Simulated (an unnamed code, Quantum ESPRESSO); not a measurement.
# Band offsets of the ZnS/Si(110) superlattice, 5 + 5 layers, a = 5.351 Å, part 2 of 7

Aim: valence and conduction offsets of the ZnS/Si(110) superlattice, 5 + 5 layers, a = 5.351 Å from the line-up of mean potentials.

Quantum ESPRESSO 7.5; plane-wave DFT, LDA, GBRV ultrasoft pseudopotentials; cross-check by the unnamed code with PAW datasets.

So far. Step 3 (SCF with pw.x of bulk ZnS): The run needed 8 iterations to bring the estimated error under 1e-07 Ry.

### 4. Band structure of bulk ZnS

The density is frozen and the levels are solved along a path.

File a.bands.in:

```
&control
  prefix = 'a.bands'
  outdir = './out'
  pseudo_dir = './pseudo'
  calculation = 'bands'
/
&system
  ibrav = 0
  nat = 4
  ntyp = 2
  ecutwfc = 40
  ecutrho = 200
  occupations = 'smearing'
  smearing = 'fd'
  degauss = 0.002
  nbnd = 34
/
&electrons
  conv_thr = 1e-07
  mixing_beta = 0.5
  electron_maxstep = 120
/
ATOMIC_SPECIES
  Zn  65.3800  zn_lda_v1.uspp.F.UPF
  S   32.0600  s_lda_v1.4.uspp.F.UPF
CELL_PARAMETERS angstrom
  5.35100000000000 0.00000000000000 0.00000000000000
  0.00000000000000 3.78372838612922 0.00000000000000
  0.00000000000000 0.00000000000000 3.78372838612922
ATOMIC_POSITIONS crystal
  Zn  0.000000000000 0.000000000000 0.000000000000
  S   0.250000000000 0.500000000000 0.000000000000
  Zn  0.500000000000 0.500000000000 0.500000000000
  S   0.750000000000 0.000000000000 0.500000000000
K_POINTS crystal_b
6
  0.0000000000 0.0000000000 0.0000000000 20
  1.0000000000 0.0000000000 0.0000000000 1
  0.0000000000 0.0000000000 0.0000000000 20
  0.5000000000 0.0000000000 0.5000000000 1
  0.0000000000 0.0000000000 0.0000000000 20
  0.0000000000 0.5000000000 0.5000000000 1
```

Run with:

```bash
> cp -r out/a.save out/a.bands.save
> cp out/a.xml out/a.bands.xml
> OMP_NUM_THREADS=1 mpirun -n 4 pw.x -nk 4 -in a.bands.in > a.bands.out
```

Output:

```text
[banner, memory and clock lines left out]
Program PWSCF v.7.5 starts

          URL

     Atomic positions and unit cell read from directory:
     ./out/a.bands.save/

     Found identity + (  0.5000 -0.5000 -0.5000) symmetry
     This is a supercell, fractional translations are disabled
     Message from routine setup:
     using ibrav=0 with symmetry is DISCOURAGED, use correct ibrav instead

     G-vector sticks info

     bravais-lattice index     =            0
     lattice parameter (alat)  =      10.1119  a.u.
     unit-cell volume          =     516.9773 (a.u.)^3
     number of atoms/cell      =            4
     number of atomic types    =            2
     number of electrons       =        52.00
     number of Kohn-Sham states=           34
     kinetic-energy cutoff     =      40.0000  Ry
     charge density cutoff     =     200.0000  Ry
     Exchange-correlation=  SLA  PZ   NOGX NOGC
                           (   1   1   0   0   0   0   0)

     celldm(1)=  10.111924  celldm(2)=   0.000000  celldm(3)=   0.000000
     celldm(4)=   0.000000  celldm(5)=   0.000000  celldm(6)=   0.000000

     crystal axes: (cart. coord. in units of alat)
               a(1) = (   1.000000   0.000000   0.000000 )
               a(2) = (   0.000000   0.707107   0.000000 )
               a(3) = (   0.000000   0.000000   0.707107 )

     reciprocal axes: (cart. coord. in units 2 pi/alat)
               b(1) = (  1.000000  0.000000  0.000000 )
               b(2) = (  0.000000  1.414214  0.000000 )
               b(3) = (  0.000000  0.000000  1.414214 )

     PseudoPot. # 1 for Zn read from file:
     ./pseudo/zn_lda_v1.uspp.F.UPF
     Pseudo is Ultrasoft, Zval = 20.0
     Generated by new atomic code, or converted to UPF format
     Using radial grid of  943 points,  6 beta functions with:
                l(1) =   0
                l(2) =   0
                l(3) =   1
                l(4) =   1
                l(5) =   2
                l(6) =   2
     Q(r) pseudized with  8 coefficients,  rinner =    1.100   1.100   1.100
                                                       1.100   1.100

     PseudoPot. # 2 for S  read from file:
     ./pseudo/s_lda_v1.4.uspp.F.UPF
     Pseudo is Ultrasoft + core correction, Zval =  6.0
     Generated by new atomic code, or converted to UPF format
     Using radial grid of  907 points,  6 beta functions with:
                l(1) =   0
                l(2) =   0
                l(3) =   1
                l(4) =   1
                l(5) =   2
                l(6) =   2
     Q(r) pseudized with  8 coefficients,  rinner =    1.300   1.300   1.300
                                                       1.300   1.300

     atomic species   valence    mass     pseudopotential
     Zn               20.00    65.38000     Zn( 1.00)
     S                 6.00    32.06000     S ( 1.00)

      8 Sym. Ops. (no inversion) found

   Cartesian axes

     site n.     atom                  positions (alat units)
         1        Zn     tau(   1) = (   0.0000000   0.0000000   0.0000000  )
         2        S      tau(   2) = (   0.2500000   0.3535534   0.0000000  )
         3        Zn     tau(   3) = (   0.5000000   0.3535534   0.3535534  )
         4        S      tau(   4) = (   0.7500000   0.0000000   0.3535534  )

     number of k points=    63  Fermi-Dirac smearing, width (Ry)=  0.0020
                       cart. coord. in units 2pi/alat
        k(    1) = (   0.0000000   0.0000000   0.0000000), wk =   0.0317460
        k(    2) = (   0.0500000   0.0000000   0.0000000), wk =   0.0317460
        k(    3) = (   0.1000000   0.0000000   0.0000000), wk =   0.0317460
        k(    4) = (   0.1500000   0.0000000   0.0000000), wk =   0.0317460
        k(    5) = (   0.2000000   0.0000000   0.0000000), wk =   0.0317460
        k(    6) = (   0.2500000   0.0000000   0.0000000), wk =   0.0317460
        k(    7) = (   0.3000000   0.0000000   0.0000000), wk =   0.0317460
        k(    8) = (   0.3500000   0.0000000   0.0000000), wk =   0.0317460
        k(    9) = (   0.4000000   0.0000000   0.0000000), wk =   0.0317460
        k(   10) = (   0.4500000   0.0000000   0.0000000), wk =   0.0317460
        k(   11) = (   0.5000000   0.0000000   0.0000000), wk =   0.0317460
        k(   12) = (   0.5500000   0.0000000   0.0000000), wk =   0.0317460
        k(   13) = (   0.6000000   0.0000000   0.0000000), wk =   0.0317460
        k(   14) = (   0.6500000   0.0000000   0.0000000), wk =   0.0317460
        k(   15) = (   0.7000000   0.0000000   0.0000000), wk =   0.0317460
        k(   16) = (   0.7500000   0.0000000   0.0000000), wk =   0.0317460
        k(   17) = (   0.8000000   0.0000000   0.0000000), wk =   0.0317460
        k(   18) = (   0.8500000   0.0000000   0.0000000), wk =   0.0317460
        k(   19) = (   0.9000000   0.0000000   0.0000000), wk =   0.0317460
        k(   20) = (   0.9500000   0.0000000   0.0000000), wk =   0.0317460
        k(   21) = (   1.0000000   0.0000000   0.0000000), wk =   0.0317460
        k(   22) = (   0.0000000   0.0000000   0.0000000), wk =   0.0317460
        k(   23) = (   0.0250000   0.0000000   0.0353553), wk =   0.0317460
        k(   24) = (   0.0500000   0.0000000   0.0707107), wk =   0.0317460
        k(   25) = (   0.0750000   0.0000000   0.1060660), wk =   0.0317460
        k(   26) = (   0.1000000   0.0000000   0.1414214), wk =   0.0317460
        k(   27) = (   0.1250000   0.0000000   0.1767767), wk =   0.0317460
        k(   28) = (   0.1500000   0.0000000   0.2121320), wk =   0.0317460
        k(   29) = (   0.1750000   0.0000000   0.2474874), wk =   0.0317460
        k(   30) = (   0.2000000   0.0000000   0.2828427), wk =   0.0317460
        k(   31) = (   0.2250000   0.0000000   0.3181981), wk =   0.0317460
        k(   32) = (   0.2500000   0.0000000   0.3535534), wk =   0.0317460
        k(   33) = (   0.2750000   0.0000000   0.3889087), wk =   0.0317460
        k(   34) = (   0.3000000   0.0000000   0.4242641), wk =   0.0317460
        k(   35) = (   0.3250000   0.0000000   0.4596194), wk =   0.0317460
        k(   36) = (   0.3500000   0.0000000   0.4949747), wk =   0.0317460
        k(   37) = (   0.3750000   0.0000000   0.5303301), wk =   0.0317460
        k(   38) = (   0.4000000   0.0000000   0.5656854), wk =   0.0317460
        k(   39) = (   0.4250000   0.0000000   0.6010408), wk =   0.0317460
        k(   40) = (   0.4500000   0.0000000   0.6363961), wk =   0.0317460
        k(   41) = (   0.4750000   0.0000000   0.6717514), wk =   0.0317460
        k(   42) = (   0.5000000   0.0000000   0.7071068), wk =   0.0317460
        k(   43) = (   0.0000000   0.0000000   0.0000000), wk =   0.0317460
[...]
15.6140  15.6140

          k = 0.0000 0.0000 0.0000 (  2173 PWs)   bands (ev):

  -117.3236-117.3227 -71.9566 -71.9566 -71.9566 -71.9557 -71.9556 -71.9556
    -6.4502  -5.0978   0.2446   0.2963   0.2963   0.2963   0.6567   0.6567
     0.8177   0.8177   0.8990   1.0474   2.1079   4.5314   4.5314   6.8940
     6.8941   6.8941   8.8737  10.0144  10.7673  13.0857  13.0857  13.0857
    17.7885  18.5144

          k = 0.0000 0.0354 0.0354 (  2193 PWs)   bands (ev):

  -117.3236-117.3227 -71.9566 -71.9566 -71.9566 -71.9557 -71.9556 -71.9556
    -6.4433  -5.0976   0.2487   0.2952   0.2979   0.2979   0.6544   0.6573
     0.8169   0.8182   0.8978   1.0528   2.1071   4.5154   4.5172   6.8210
     6.8740   6.8741   8.9529  10.0550  10.8044  13.0485  13.1142  13.1142
    17.7081  18.4002

          k = 0.0000 0.0707 0.0707 (  2201 PWs)   bands (ev):

  -117.3236-117.3227 -71.9566 -71.9566 -71.9566 -71.9557 -71.9556 -71.9556
    -6.4227  -5.0972   0.2607   0.2920   0.3029   0.3029   0.6480   0.6591
     0.8145   0.8197   0.8943   1.0681   2.1047   4.4696   4.4763   6.6297
     6.8153   6.8154   9.1616  10.1746  10.9135  12.9419  13.1985  13.1985
    17.4941  18.0980

          k = 0.0000 0.1061 0.1061 (  2213 PWs)   bands (ev):

  -117.3236-117.3227 -71.9566 -71.9566 -71.9565 -71.9557 -71.9556 -71.9556
    -6.3886  -5.0964   0.2796   0.2869   0.3111   0.3111   0.6389   0.6623
     0.8107   0.8221   0.8883   1.0915   2.1008   4.3998   4.4140   6.3695
     6.7217   6.7218   9.4481  10.3667  11.0890  12.7792  13.3350  13.3350
    17.1919  17.6879

          k = 0.0000 0.1414 0.1414 (  2220 PWs)   bands (ev):

  -117.3236-117.3227 -71.9566 -71.9566 -71.9565 -71.9557 -71.9556 -71.9556
    -6.3416  -5.0955   0.2802   0.3041   0.3226   0.3226   0.6284   0.6673
     0.8055   0.8254   0.8796   1.1205   2.0956   4.3143   4.3375   6.0753
     6.5985   6.5986   9.7732  10.6222  11.3220  12.5763  13.5186  13.5186
    16.8338  17.2358

          k = 0.0000 0.1768 0.1768 (  2222 PWs)   bands (ev):

  -117.3236-117.3227 -71.9566 -71.9566 -71.9565 -71.9557 -71.9556 -71.9556
    -6.2823  -5.0945   0.2723   0.3320   0.3371   0.3371   0.6178   0.6746
     0.7994   0.8296   0.8679   1.1523   2.0895   4.2223   4.2551   5.7659
     6.4519   6.4520  10.1112  10.9298  11.6017  12.3486  13.7434  13.7434
    16.4421  16.7100

          k = 0.0000 0.2121 0.2121 (  2216 PWs)   bands (ev):

  -117.3236-117.3227 -71.9566 -71.9566 -71.9565 -71.9557 -71.9556 -71.9556
    -6.2116  -5.0935   0.2636   0.3546   0.3546   0.3608   0.6081   0.6849
     0.7927   0.8344   0.8531   1.1841   2.0829   4.1328   4.1751   5.4509
     6.2882   6.2882  10.4424  11.2760  11.9146  12.1087  14.0037  14.0037
    16.0349  16.1434

          k = 0.0000 0.2475 0.2475 (  2196 PWs)   bands (ev):

  -117.3236-117.3227 -71.9566 -71.9566 -71.9565 -71.9557 -71.9556 -71.9556
    -6.1306  -5.0926   0.2547   0.3749   0.3749   0.3873   0.6000   0.6988
     0.7859   0.8350   0.8399   1.2128   2.0766   4.0537   4.1047   5.1356
     6.1132   6.1132  10.7475  11.6427  11.8664  12.2428  14.2942  14.2942
    15.6031  15.6325

          k = 0.0000 0.2828 0.2828 (  2214 PWs)   bands (ev):

  -117.3236-117.3227 -71.9566 -71.9566 -71.9566 -71.9557 -71.9556 -71.9556
    -6.0407  -5.0919   0.2462   0.3978   0.3978   0.4087   0.5940   0.7165
     0.7796   0.8142   0.8458   1.2358   2.0712   3.9920   4.0500   4.8228
     5.9322   5.9322  11.0041  11.6308  11.9999  12.5579  14.6103  14.6103
    15.1212  15.2641

          k = 0.0000 0.3182 0.3182 (  2210 PWs)   bands (ev):

  -117.3236-117.3227 -71.9566 -71.9566 -71.9566 -71.9557 -71.9556 -71.9556
    -5.9435  -5.0914   0.2388   0.4224   0.4228   0.4228   0.5903   0.7371
     0.7749   0.7918   0.8520   1.2507   2.0676   3.9527   4.0153   4.5142
     5.7499   5.7499  11.1781  11.4205  12.2889  12.8081  14.7571  14.9483
    14.9483  14.9818

          k = 0.0000 0.3536 0.3536 (  2218 PWs)   bands (ev):

  -117.3236-117.3227 -71.9566 -71.9566 -71.9566 -71.9557 -71.9556 -71.9556
    -5.8408  -5.0913   0.2329   0.4271   0.4496   0.4496   0.5890   0.7521
     0.7727   0.7761   0.8583   1.2559   2.0664   3.9392   4.0035   4.2112
     5.5702   5.5703  11.1318  11.3622  12.4080  12.9095  14.6130  14.8697
    15.3050  15.3051

          k = 0.0000 0.3889 0.3889 (  2206 PWs)   bands (ev):

  -117.3236-117.3227 -71.9566 -71.9566 -71.9566 -71.9557 -71.9556 -71.9556
    -5.7351  -5.0914   0.2290   0.4224   0.4777   0.4777   0.5903   0.7371
     0.7743   0.7918   0.8647   1.2507   2.0676   3.9151   3.9527   4.0153
     5.3968   5.3968  10.9456  11.3770  12.2889  12.8081  14.7571  14.9818
    15.6187  15.6780

          k = 0.0000 0.4243 0.4243 (  2202 PWs)   bands (ev):

  -117.3236-117.3227 -71.9566 -71.9566 -71.9566 -71.9557 -71.9556 -71.9556
    -5.6286  -5.0919   0.2272   0.4087   0.5064   0.5064   0.5940   0.7165
     0.7813   0.8142   0.8709   1.2358   2.0712   3.6273   3.9920   4.0500
     5.2326   5.2327  10.7617  11.3389  11.9999  12.5579  15.1212  15.2641
    15.8053  16.0648

          k = 0.0000 0.4596 0.4596 (  2204 PWs)   bands (ev):

  -117.3236-117.3227 -71.9566 -71.9566 -71.9566 -71.9557 -71.9556 -71.9556
    -5.5241  -5.0926   0.2275   0.3873   0.5350   0.5350   0.6000   0.6988
     0.7953   0.8350   0.8768   1.2128   2.0766   3.3499   4.0537   4.1047
     5.0805   5.0806  10.5936  11.2591  11.6427  12.2428  15.6031  15.6326
    16.0695  16.4632

          k = 0.0000 0.4950 0.4950 (  2204 PWs)   bands (ev):

  -117.3236-117.3227 -71.9566 -71.9566 -71.9566 -71.9557 -71.9556 -71.9556
    -5.4247  -5.0935   0.2295   0.3608   0.5627   0.5627   0.6081   0.6849
     0.8179   0.8531   0.8822   1.1840   2.0830   3.0855   4.1328   4.1751
     4.9429   4.9430  10.4442  11.1584  11.2761  11.9146  16.0350  16.1434
    16.3816  16.8705

          k = 0.0000 0.5303 0.5303 (  2202 PWs)   bands (ev):

  -117.3236-117.3227 -71.9566 -71.9566 -71.9566 -71.9557 -71.9557 -71.9556
    -5.3335  -5.0945   0.2327   0.3320   0.5885   0.5885   0.6178   0.6746
     0.8502   0.8679   0.8870   1.1523   2.0895   2.8376   4.2223   4.2551
     4.8221   4.8222  10.3154  10.9298  11.0539  11.6017  16.4421  16.7100
    16.7139  17.2827

          k = 0.0000 0.5657 0.5657 (  2208 PWs)   bands (ev):

  -117.3236-117.3227 -71.9566 -71.9566 -71.9566 -71.9557 -71.9557 -71.9557
    -5.2534  -5.0955   0.2363   0.3041   0.6113   0.6113   0.6284   0.6673
     0.8796   0.8912   0.8922   1.1205   2.0957   2.6110   4.3143   4.3375
     4.7201   4.7202  10.2084  10.6222  10.9575  11.3220  16.8339  17.0407
    17.2797  17.6933

          k = 0.0000 0.6010 0.6010 (  2216 PWs)   bands (ev):

  -117.3236-117.3227 -71.9566 -71.9566 -71.9566 -71.9557 -71.9557 -71.9557
    -5.1875  -5.0964   0.2397   0.2796   0.6304   0.6304   0.6389   0.6623
     0.8883   0.8945   0.9415   1.0915   2.1008   2.4128   4.3998   4.4139
     4.6388   4.6388  10.1241  10.3667  10.8769  11.0890  17.1919  17.3369
    17.8276  18.0902

          k = 0.0000 0.6364 0.6364 (  2216 PWs)   bands (ev):

  -117.3236-117.3227 -71.9566 -71.9566 -71.9566 -71.9557 -71.9557 -71.9557
    -5.1384  -5.0972   0.2424   0.2607   0.6447   0.6447   0.6481   0.6591
     0.8943   0.8970   0.9918   1.0681   2.1047   2.2530   4.4696   4.4763
     4.5795   4.5795  10.0634  10.1746  10.8168  10.9135  17.4941  17.5763
    18.3172  18.4494

          k = 0.0000 0.6718 0.6718 (  2212 PWs)   bands (ev):

  -117.3236-117.3227 -71.9566 -71.9566 -71.9566 -71.9557 -71.9557 -71.9557
    -5.1081  -5.0976   0.2441   0.2487   0.6535   0.6537   0.6546   0.6573
     0.8977   0.8985   1.0317   1.0528   2.1071   2.1461   4.5154   4.5171
     4.5435   4.5435  10.0267  10.0550  10.7798  10.8044  17.7081  17.7335
    18.6843  18.7215

          k = 0.0000 0.7071 0.7071 (  2212 PWs)   bands (ev):

  -117.3236-117.3227 -71.9566 -71.9566 -71.9566 -71.9557 -71.9557 -71.9557
    -5.0978  -5.0978   0.2445   0.2448   0.6563   0.6567   0.6567   0.6571
     0.8988   0.8992   1.0474   1.0474   2.1079   2.1079   4.5314   4.5314
     4.5314   4.5315  10.0144  10.0144  10.7673  10.7673  17.7885  17.7885
    18.8283  18.8284

     XML data file, pseudopotentials, collected wavefunctions

```

Numbers from this step:

```
valence top, on the run's zero       : 6.894 eV
conduction bottom, on the run's zero : 8.874 eV
gap by band count                    : 1.980 eV
```

Band numbers count within the set of bands kept for display; the cell holds two formula units, so the X point along 001 folds onto the zone centre. The electronic bands at the labelled points (eV, zero at the Fermi level, which the smearing puts inside the gap; v1 is the highest filled band, c1 the lowest empty one):

```tsv
point	v4	v3	v2	v1	c1	c2	c3	c4
L	-1.49	-1.49	-1.49	-1.49	2.57	2.57	6.17	6.17
halfway	-3.13	-2.27	-1.07	-1.07	2.77	3.56	5.31	6.22
Γ	-2.93	-0.57	-0.57	-0.57	1.41	2.55	3.31	5.62
halfway	-3.46	-3.25	-1.89	-1.89	3.67	3.90	4.95	5.45
X	-2.93	-2.93	-2.93	-2.93	2.55	2.55	3.31	3.31
```

### 5. Potential by pp.x of bulk ZnS

plot_num = 11 writes the bare and Hartree potential, whose mean serves as the common reference.

File a.pot.in:

```
&inputpp
  prefix = 'a'
  outdir = './out'
  filplot = 'a.pot.dat'
  plot_num = 11
/
```

Run with:

```bash
> OMP_NUM_THREADS=1 mpirun -n 4 pp.x -in a.pot.in > a.pot.out
```

Output:

```text
[banner, memory and clock lines left out]
Program POST-PROC v.7.5 starts

          URL

     ./out/a.save/

     IMPORTANT: XC functional enforced from input :
     Exchange-correlation= PZ
                           (   1   1   0   0   0   0   0)
     Any further DFT definition will be discarded
     Please, verify this is what you really want

     Calling punch_plot, plot_num =  11
     Writing data to file  a.pot.dat
     Message from routine chdens:
     namelist plot not found or invalid, exiting
```

Electrostatic potential energy of an electron; zero at the Fermi level, which the smearing puts inside the gap. The potential energy, planar mean by z:

z (Å), potential energy, planar mean (eV) and a bar from the least value:
```
     0.00      -8.90 
     0.21      -7.70 ####
     0.32      -6.32 ########
     0.53      -2.84 ###################
     0.74      -0.03 ###########################
     0.84       0.67 #############################
     1.05       0.67 #############################
     1.26      -1.23 #######################
     1.37      -2.84 ###################
     1.58      -6.32 ########
     1.79      -8.59 #
     1.89      -8.90 
     2.10      -7.70 ####
     2.31      -4.62 #############
     2.42      -2.84 ###################
     2.63      -0.03 ###########################
     2.84       0.89 ##############################
     2.94       0.67 #############################
     3.15      -1.23 #######################
     3.36      -4.62 #############
     3.47      -6.32 ########
     3.68      -8.59 #
```

### 6. Planar and running averages of bulk ZnS

average.x takes the planar mean and smooths it over a window of one repeat.

File a.avg.in:

```
1
a.pot.dat
1.0
40
3
7.1502103798
```

Run with:

```bash
> OMP_NUM_THREADS=1 average.x < a.avg.in > a.avg.out
```

Output:

```text
[banner, memory and clock lines left out]
Program AVERAGE v.7.5 starts

          URL

     Reading header from file  a.pot.dat
     Reading data from file  a.pot.dat
     Output written to file avg.dat

[...]
```

Read from the output:

* average.x's running mean over the crystal, on the run's own zero: 3.611 eV
* mean potential by an exact Fourier window over the crystal, on the run's own zero: 3.611 eV

Electrostatic potential energy of an electron; zero at the Fermi level, which the smearing puts inside the gap; window 3.7837 Å. The potential energy, running mean stays at -3.85 eV for z from 0 to 3.69 Å.

(Continued in part 3 of 7.)

[Logs are printed without paths, hosts, clocks, repeated set-up lines and the standing remarks that a program may print on its own settings, such as how far it seeks lower states.]

[Hosts, paths, dates, database ids (printed as entryN), source tags and the programs' standing remarks are cut or masked in the printed files.]

[Maps of the electrostatic potential energy from the unnamed code leave out the sawtooth potential of an applied field or a dipole correction, so their vacuum need not be flat; planar profiles and work functions include it.]
